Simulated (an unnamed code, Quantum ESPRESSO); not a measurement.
# Thickness dependence of honeycomb AlAs, part 2 of 8

What does each added layer of honeycomb AlAs bring in screening, and what does it do to the gap?

Quantum ESPRESSO 7.5; plane-wave DFT, PBE, GBRV ultrasoft pseudopotentials; geometry by the unnamed code with PAW datasets.

So far: The structure; Geometry from the unnamed code, 1 layer.

### 3. Self-consistent run, 1 layer: no field

The zero-field run is the reference. tefield and dipfield are on already, so that all runs share k-points and boundary.

Level of this step: plane-wave DFT, PBE, GBRV ultrasoft pseudopotentials (Quantum ESPRESSO 7.5).

The input, n1.f0.in:

```
&control
  prefix = 'n1.f0'
  outdir = './out'
  pseudo_dir = './pseudo'
  calculation = 'scf'
  tprnfor = .true.
  tefield = .true.
  dipfield = .true.
/
&system
  ibrav = 0
  nat = 2
  ntyp = 2
  ecutwfc = 40
  ecutrho = 200
  occupations = 'smearing'
  smearing = 'fd'
  degauss = 0.004
  edir = 3
  emaxpos = 0.97
  eopreg = 0.04
  eamp = 0.0
  nbnd = 8
/
&electrons
  conv_thr = 1e-09
  mixing_beta = 0.4
  electron_maxstep = 120
  mixing_mode = 'plain'
/
ATOMIC_SPECIES
  As  74.9216  as_pbe_v1.uspp.F.UPF
  Al  26.9815  al_pbe_v1.uspp.F.UPF
CELL_PARAMETERS angstrom
  4.05684504880477 0.00000000000000 0.00000000000000
  -2.02842252440239 3.51333087148205 -0.00000000000000
  0.00000000000000 -0.00000000000000 17.50000000000000
ATOMIC_POSITIONS crystal
  As  0.666666666667 0.333333333333 0.487287547761
  Al  0.333333333333 0.666666666667 0.512712452239
K_POINTS automatic
  6 6 1 0 0 0
```

Started as:

```
$ OMP_NUM_THREADS=1 mpirun -n 2 pw.x -nk 2 -in n1.f0.in > n1.f0.out
```

The log of the run:

```text
Program PWSCF v.7.5 starts
[citation notice left out]

     Parallel version (MPI & OpenMP), running on       2 processor cores
     Number of MPI processes:                 2
     Threads/MPI process:                     1

     MPI processes distributed on     1 nodes
[...]
Current dimensions of program PWSCF are:
     Max number of different atomic species (ntypx) = 10
     Max number of k-points (npk) =  40000
     Max angular momentum in pseudopotentials (lmaxx) =  4
     Presently no symmetry can be used with electric field

     K-points division:     npool     =       2
     Subspace diagonalization in iterative solution of the eigenvalue problem:
     a serial algorithm will be used

     G-vector sticks info
     --------------------
     sticks:   dense  smooth     PW     G-vecs:    dense   smooth      PW
     Sum         817     649    199                80393    57649   10353

     Using Slab Decomposition

     bravais-lattice index     =            0
     lattice parameter (alat)  =       7.6663  a.u.
     unit-cell volume          =    1683.2248 (a.u.)^3
     number of atoms/cell      =            2
     number of atomic types    =            2
     number of electrons       =         8.00
     number of Kohn-Sham states=            8
     kinetic-energy cutoff     =      40.0000  Ry
     charge density cutoff     =     200.0000  Ry
     scf convergence threshold =      1.0E-09
     mixing beta               =       0.4000
     number of iterations used =            8  plain     mixing
     Exchange-correlation= SLA  PW   PBE  PBE
                           (   1   4   3   4   0   0   0)

     celldm(1)=   7.666326  celldm(2)=   0.000000  celldm(3)=   0.000000
     celldm(4)=   0.000000  celldm(5)=   0.000000  celldm(6)=   0.000000

     crystal axes: (cart. coord. in units of alat)
               a(1) = (   1.000000   0.000000   0.000000 )
               a(2) = (  -0.500000   0.866025  -0.000000 )
               a(3) = (   0.000000  -0.000000   4.313697 )

     reciprocal axes: (cart. coord. in units 2 pi/alat)
               b(1) = (  1.000000  0.577350  0.000000 )
               b(2) = ( -0.000000  1.154701  0.000000 )
               b(3) = ( -0.000000  0.000000  0.231820 )

     PseudoPot. # 1 for As read from file:
     ./pseudo/as_pbe_v1.uspp.F.UPF
     Pseudo is Ultrasoft + core correction, Zval =  5.0
     Generated by new atomic code, or converted to UPF format
     Using radial grid of  875 points,  6 beta functions with:
                l(1) =   0
                l(2) =   0
                l(3) =   1
                l(4) =   1
                l(5) =   2
                l(6) =   2
     Q(r) pseudized with  8 coefficients,  rinner =    1.300   1.300   1.300
                                                       1.300   1.300

     PseudoPot. # 2 for Al read from file:
     ./pseudo/al_pbe_v1.uspp.F.UPF
     Pseudo is Ultrasoft + core correction, Zval =  3.0
     Generated by new atomic code, or converted to UPF format
     Using radial grid of  893 points,  3 beta functions with:
                l(1) =   0
                l(2) =   1
                l(3) =   2
     Q(r) pseudized with  8 coefficients,  rinner =    0.900   0.900   0.900
                                                       0.900   0.900

     atomic species   valence    mass     pseudopotential
     As                5.00    74.92160     As( 1.00)
     Al                3.00    26.98150     Al( 1.00)

     No symmetry found

   Cartesian axes

     site n.     atom                  positions (alat units)
         1        As     tau(   1) = (   0.5000000   0.2886751   2.1020108  )
         2        Al     tau(   2) = (  -0.0000000   0.5773503   2.2116861  )

     number of k points=    20  Fermi-Dirac smearing, width (Ry)=  0.0040
                       cart. coord. in units 2pi/alat
        k(    1) = (   0.0000000   0.0000000   0.0000000), wk =   0.0555556
        k(    2) = (   0.0000000   0.1924501   0.0000000), wk =   0.1111111
        k(    3) = (   0.0000000   0.3849002   0.0000000), wk =   0.1111111
        k(    4) = (   0.0000000  -0.5773503   0.0000000), wk =   0.0555556
        k(    5) = (   0.1666667   0.0962250   0.0000000), wk =   0.1111111
        k(    6) = (   0.1666667   0.2886751   0.0000000), wk =   0.1111111
        k(    7) = (   0.1666667   0.4811252   0.0000000), wk =   0.1111111
        k(    8) = (   0.1666667  -0.4811252   0.0000000), wk =   0.1111111
        k(    9) = (   0.1666667  -0.2886751   0.0000000), wk =   0.1111111
        k(   10) = (   0.1666667  -0.0962250   0.0000000), wk =   0.1111111
[...]
k(   20) = (  -0.5000000  -0.8660254   0.0000000), wk =   0.0555556

     Dense  grid:    80393 G-vectors     FFT dimensions: (  36,  36, 150)

     Smooth grid:    57649 G-vectors     FFT dimensions: (  32,  32, 135)

     Initial potential from superposition of free atoms

     starting charge       7.9973, renormalised to       8.0000

     negative rho (up, down):  1.687E-04 0.000E+00

     Adding external electric field

     Computed dipole along edir(3) :
        Dipole                0.0012 Ry au,          0.0031 Debye
        Dipole field          0.0000 Ry au,

        Potential amp.       -0.0006 Ry
        Total length         31.7474 bohr

     Starting wfcs are    8 randomized atomic wfcs

     Self-consistent Calculation

     iteration #  1     ecut=    40.00 Ry     beta= 0.40
     Davidson diagonalization with overlap
     ethr =  1.00E-02,  avg # of iterations =  4.5

     negative rho (up, down):  1.950E-04 0.000E+00

     Adding external electric field

     Computed dipole along edir(3) :
        Dipole                0.2829 Ry au,          0.7190 Debye
        Dipole field          0.0021 Ry au,

        Potential amp.       -0.1341 Ry
        Total length         31.7474 bohr

     total energy              =     -46.95621615 Ry
     estimated scf accuracy    <       0.12944763 Ry

     iteration #  2     ecut=    40.00 Ry     beta= 0.40
[...]
negative rho (up, down):  2.184E-04 0.000E+00

[...]
Dipole                0.0529 Ry au,          0.1345 Debye
[...]
total energy              =     -46.97105702 Ry
     estimated scf accuracy    <       0.03340564 Ry

     iteration #  3     ecut=    40.00 Ry     beta= 0.40
[...]
negative rho (up, down):  2.372E-04 0.000E+00

[...]
Dipole                0.1130 Ry au,          0.2871 Debye
[...]
total energy              =     -46.97602202 Ry
     estimated scf accuracy    <       0.00812671 Ry

     iteration #  4     ecut=    40.00 Ry     beta= 0.40
[...]
negative rho (up, down):  2.542E-04 0.000E+00

[...]
Dipole                0.1213 Ry au,          0.3083 Debye
[...]
total energy              =     -46.97662156 Ry
     estimated scf accuracy    <       0.00077111 Ry

     iteration #  5     ecut=    40.00 Ry     beta= 0.40
[...]
c_bands:  1 eigenvalues not converged
     c_bands:  1 eigenvalues not converged
[...]
negative rho (up, down):  2.602E-04 0.000E+00

[...]
Dipole                0.1144 Ry au,          0.2909 Debye
[...]
total energy              =     -46.97666410 Ry
     estimated scf accuracy    <       0.00004325 Ry

     iteration #  6     ecut=    40.00 Ry     beta= 0.40
[...]
negative rho (up, down):  2.636E-04 0.000E+00

[...]
Dipole                0.1165 Ry au,          0.2962 Debye
[...]
total energy              =     -46.97667585 Ry
     estimated scf accuracy    <       0.00000537 Ry

     iteration #  7     ecut=    40.00 Ry     beta= 0.40
[...]
negative rho (up, down):  2.657E-04 0.000E+00

[...]
Dipole                0.1164 Ry au,          0.2959 Debye
[...]
total energy              =     -46.97667887 Ry
     estimated scf accuracy    <       0.00000029 Ry

     iteration #  8     ecut=    40.00 Ry     beta= 0.40
[...]
negative rho (up, down):  2.673E-04 0.000E+00

[...]
Dipole                0.1165 Ry au,          0.2962 Debye
[...]
total energy              =     -46.97667914 Ry
     estimated scf accuracy    <       0.00000007 Ry

     iteration #  9     ecut=    40.00 Ry     beta= 0.40
[...]
negative rho (up, down):  2.679E-04 0.000E+00

[...]
Dipole                0.1165 Ry au,          0.2962 Debye
[...]
total energy              =     -46.97667914 Ry
     estimated scf accuracy    <       0.00000002 Ry

     iteration # 10     ecut=    40.00 Ry     beta= 0.40
[...]
negative rho (up, down):  2.689E-04 0.000E+00

[...]
Dipole                0.1166 Ry au,          0.2963 Debye
[...]
End of self-consistent calculation

          k = 0.0000 0.0000 0.0000 (  7237 PWs)   bands (ev):

   -14.2480  -5.4206  -3.9501  -3.9501  -1.6837   0.3341   1.3347   1.3347

          k = 0.0000 0.1925 0.0000 (  7189 PWs)   bands (ev):

   -14.0327  -5.7945  -4.9493  -4.2956  -0.6997   0.4778   1.5345   1.9710

          k = 0.0000 0.3849 0.0000 (  7170 PWs)   bands (ev):

   -13.5004  -7.6525  -4.8252  -4.3281  -0.9358  -0.1705   1.9127   2.9236

          k = 0.0000-0.5774 0.0000 (  7194 PWs)   bands (ev):

   -13.1462  -8.5063  -5.0416  -3.7420  -1.3652  -0.8715   2.9319   3.5041

          k = 0.1667 0.0962 0.0000 (  7189 PWs)   bands (ev):

   -14.0327  -5.7945  -4.9493  -4.2956  -0.6997   0.4778   1.5345   1.9714

          k = 0.1667 0.2887 0.0000 (  7188 PWs)   bands (ev):

   -13.6527  -7.0709  -5.1162  -4.5276  -0.1903   1.0107   1.1626   2.0317

[...]
the Fermi energy is    -2.5099 ev

!    total energy              =     -46.97667915 Ry
     estimated scf accuracy    <          5.5E-10 Ry
     smearing contrib. (-TS)   =      -0.00000000 Ry
     internal energy E=F+TS    =     -46.97667915 Ry

     The total energy is F=E-TS. E is the sum of the following terms:
     one-electron contribution =     -61.71162812 Ry
     hartree contribution      =      32.12788405 Ry
     xc contribution           =     -35.76124381 Ry
     ewald contribution        =      18.36820725 Ry
     electric field correction =       0.00010147 Ry

     convergence has been achieved in  10 iterations

     negative rho (up, down):  2.689E-04 0.000E+00

     Forces acting on atoms (cartesian axes, Ry/au):

     atom    1 type  1   force =    -0.00000038   -0.00000015   -0.00051249
     atom    2 type  2   force =     0.00000038    0.00000015    0.00051249

     Total force =     0.000725     Total SCF correction =     0.000036

[...]
=------------------------------------------------------------------------------=
   JOB DONE.
=------------------------------------------------------------------------------=
[key lines of the parts left out:]
Dipole field          0.0009 Ry au,
```

This step gave:

* free energy: -639.1503 eV
* Fermi energy: -2.510 eV
* dipole along the normal: 0.06169 e·Å
* valence top, on the run's zero: -3.373 eV
* conduction bottom, on the run's zero: -1.684 eV
* gap by band count: 1.690 eV

The run needed 10 iterations to bring the estimated error under 1e-09 Ry; the largest force on any atom, held or free, is 0.01 eV/Å.

### 4. Potential by pp.x, 1 layer

The vacuum level is read from the electrostatic potential (plot_num = 11), averaged over planes.

The input, n1.f0.pot.in:

```
&inputpp
  prefix = 'n1.f0'
  outdir = './out'
  filplot = 'n1.f0.pot.dat'
  plot_num = 11
/
```

Started as:

```
$ OMP_NUM_THREADS=1 mpirun -n 2 pp.x -in n1.f0.pot.in > n1.f0.pot.out
```

The log of the run:

```text
[banner, memory and clock lines left out]
Program POST-PROC v.7.5 starts

          URL

     ./out/n1.f0.save/

     IMPORTANT: XC functional enforced from input :
     Exchange-correlation= PBE
                           (   1   4   3   4   0   0   0)
     Any further DFT definition will be discarded
     Please, verify this is what you really want

     negative rho (up, down):  2.689E-04 0.000E+00

     Adding external electric field

     Computed dipole along edir(3) :
        Dipole                0.1166 Ry au,          0.2963 Debye
        Dipole field          0.0009 Ry au,

        Potential amp.       -0.0553 Ry
        Total length         31.7474 bohr

     Calling punch_plot, plot_num =  11

     Adding external electric field

     Computed dipole along edir(3) :
        Dipole                0.1166 Ry au,          0.2963 Debye
        Dipole field          0.0009 Ry au,

        Potential amp.       -0.0553 Ry
        Total length         31.7474 bohr

     Writing data to file  n1.f0.pot.dat
     Message from routine chdens:
     namelist plot not found or invalid, exiting
```

Read from the output:

| Property | Result |
| --- | --- |
| slope of the potential above | 7.01e-5 eV/Å |
| upper vacuum line continued to the top atoms, over the valence top | 4.793 eV |
| slope of the potential below | -6.58e-5 eV/Å |
| lower vacuum line continued to the bottom atoms, over the valence top | 5.577 eV |
| vacuum level at the upper face over the valence top of the mesh | 4.794 eV |
| vacuum level at the lower face over the valence top of the mesh | 5.577 eV |

Electrostatic potential energy of an electron, with the sawtooth; zero at the highest filled level of the SCF mesh. Table of potential energy, planar mean by z:

z (Å), potential energy, planar mean (eV) and a bar from the least value:
```
      0.0        5.4 #############
      0.5        5.6 #############
      1.0        5.6 #############
      1.5        5.6 #############
      2.0        5.6 #############
      2.5        5.6 #############
      3.0        5.6 #############
      3.5        5.6 #############
      4.0        5.6 #############
      4.5        5.6 #############
      5.0        5.6 #############
      5.5        5.6 #############
      6.0        5.5 #############
      6.5        5.4 #############
      7.0        4.9 ############
      7.5        3.0 #########
      8.0        2.2 ########
      8.5       16.4 ##############################
      9.0       -2.9 
      9.5       -2.6 
     10.0        2.5 ########
     10.5        4.1 ###########
     11.0        4.6 ############
     11.5        4.7 ############
     12.0        4.8 ############
     12.5        4.8 ############
     13.0        4.8 ############
     13.5        4.8 ############
     14.0        4.8 ############
     14.5        4.8 ############
     15.0        4.8 ############
     15.5        4.8 ############
     16.0        4.8 ############
     16.5        4.8 ############
     17.0        4.8 ############
```

### 5. Self-consistent run, 1 layer: field 0.1 V/Å

eamp is the field in Hartree atomic units (1 a.u. = 51.42 V/Å). With dipfield on, it is the field in the vacuum beside an isolated sheet. The run starts from the density of the one before.

n1.f1.in, as its differences from the input of step 3:

```diff
@@ -1,3 +1,3 @@
 &control
-  prefix = 'n1.f0'
+  prefix = 'n1.f1'
   outdir = './out'
@@ -21,3 +21,3 @@
   eopreg = 0.04
-  eamp = 0.0
+  eamp = 0.00194469
   nbnd = 8
@@ -29,2 +29,3 @@
   mixing_mode = 'plain'
+  startingpot = 'file'
 /
```

Started as:

```
$ cp -r out/n1.f0.save out/n1.f1.save
$ OMP_NUM_THREADS=1 mpirun -n 2 pw.x -nk 2 -in n1.f1.in > n1.f1.out
```

The log of the run:

```text
[banner, memory and clock lines left out]
Program PWSCF v.7.5 starts
[...]
number of electrons       =         8.00
     number of Kohn-Sham states=            8
     kinetic-energy cutoff     =      40.0000  Ry
     charge density cutoff     =     200.0000  Ry
[...]
number of k points=    20  Fermi-Dirac smearing, width (Ry)=  0.0040
[...]
Dense  grid:    80393 G-vectors     FFT dimensions: (  36,  36, 150)
[...]
The initial density is read from file :
[...]
negative rho (up, down):  2.689E-04 0.000E+00
[...]
Starting wfcs are    8 randomized atomic wfcs
[...]
negative rho (up, down):  2.688E-04 0.000E+00
[...]
estimated scf accuracy    <       0.00149270 Ry
[...]
negative rho (up, down):  2.690E-04 0.000E+00
[...]
estimated scf accuracy    <       0.00105053 Ry
[...]
negative rho (up, down):  2.695E-04 0.000E+00
[...]
estimated scf accuracy    <       0.00000435 Ry
[...]
negative rho (up, down):  2.693E-04 0.000E+00
[...]
estimated scf accuracy    <       0.00000319 Ry
[...]
negative rho (up, down):  2.693E-04 0.000E+00
[...]
estimated scf accuracy    <       0.00000003 Ry
[...]
negative rho (up, down):  2.692E-04 0.000E+00
[...]
estimated scf accuracy    <          2.9E-09 Ry
[...]
negative rho (up, down):  2.691E-04 0.000E+00
[...]
estimated scf accuracy    <          1.7E-09 Ry
[...]
negative rho (up, down):  2.691E-04 0.000E+00
[...]
Computed dipole along edir(3) :
        Dipole                0.1654 Ry au,          0.4204 Debye
        Dipole field          0.0012 Ry au,
        E field amplitude [Ha a.u.]:  1.9447E-03
        Potential amp.        0.0451 Ry
        Total length         31.7474 bohr
[...]
the Fermi energy is    -2.4939 ev
!    total energy              =     -46.97722747 Ry
     estimated scf accuracy    <          3.4E-11 Ry
     smearing contrib. (-TS)   =      -0.00000000 Ry
     internal energy E=F+TS    =     -46.97722747 Ry
[...]
one-electron contribution =     -61.71667605 Ry
     hartree contribution      =      32.13346428 Ry
     xc contribution           =     -35.76178387 Ry
     ewald contribution        =      18.36820725 Ry
     electric field correction =      -0.00043908 Ry
     convergence has been achieved in   8 iterations
     negative rho (up, down):  2.691E-04 0.000E+00
[...]
Total force =     0.001431     Total SCF correction =     0.000008
[...]
```

Numbers from this step:

| Quantity | Value |
| --- | --- |
| free energy | -639.1577 eV |
| Fermi energy | -2.494 eV |
| dipole along the normal | 0.08752 e·Å |
| valence top, on the run's zero | -3.357 eV |
| conduction bottom, on the run's zero | -1.668 eV |
| gap by band count | 1.689 eV |

### 6. Electrostatic potential, 1 layer

The input, n1.f1.pot.in:

```
&inputpp
  prefix = 'n1.f1'
  outdir = './out'
  filplot = 'n1.f1.pot.dat'
  plot_num = 11
/
```

Started as:

```
$ OMP_NUM_THREADS=1 mpirun -n 2 pp.x -in n1.f1.pot.in > n1.f1.pot.out
```

Numbers from this step:

| Property | Result |
| --- | --- |
| slope of the potential above | 0.1001 eV/Å |
| upper vacuum line continued to the top atoms, over the valence top | 4.649 eV |
| slope of the potential below | 0.09993 eV/Å |
| lower vacuum line continued to the bottom atoms, over the valence top | 5.716 eV |

The slope in the vacuum is 0.100 eV/Å for an applied 0.10 V/Å, as it should be.

[end of part 2 of 8]

[Logs are printed without paths, hosts, clocks, repeated set-up lines and the standing remarks that a program may print on its own settings, such as how far it seeks lower states.]

[Hosts, paths, dates, database ids (printed as entryN), source tags and the programs' standing remarks are cut or masked in the printed files.]

[Maps of the electrostatic potential energy from the unnamed code leave out the sawtooth potential of an applied field or a dipole correction, so their vacuum need not be flat; planar profiles and work functions include it.]
